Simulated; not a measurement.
Records of electronic-structure calculations.

```xyz
6
Lattice="5.201 0.000 0.000 0.000 3.126 0.000 0.000 0.000 6.952" Properties=species:S:1:pos:R:3 pbc="T T T" subject="CdInH, from a guessed structure to a relaxed one" method="DFT, r2SCAN, plane-wave PAW, files of the set soft_1, scalar-relativistic, no spin, cell and ions relaxed at zero pressure; PAW set soft_1 (and 1 further level or step)" program="unnamed code" settings_of_one_run="cutoff 500 eV, 5×8×5 k-mesh, Fermi-Dirac occupations, smearing width 0.05 eV, PAW set soft 1" cost="2 runs, 80 s in all on 4 threads of AMD EPYC 7B13 (Zen 3), shared host (the runs of this entry)" notes="Bands cross the Fermi level, so it is a metal or semimetal at this level." space_group_relaxed="Pmma" conventional_cell="a = 5.201, b = 3.126, c = 6.952 Å; α = 90.0°, β = 90.0°, γ = 90.0°" volume_per_atom="18.84 Å³ (guess 15.44)"
In    1.300    1.563    4.327
In    3.901    1.563    2.625
Cd    1.300    0.000    1.396
Cd    3.901    0.000    5.556
H     0.000    0.000    0.000
H     2.600    0.000    0.000
```

[Logs are printed without paths, hosts, clocks, repeated set-up lines and the standing remarks that a program may print on its own settings, such as how far it seeks lower states.]

[Hosts, paths, dates, database ids (printed as entryN), source tags and the programs' standing remarks are cut or masked in the printed files.]
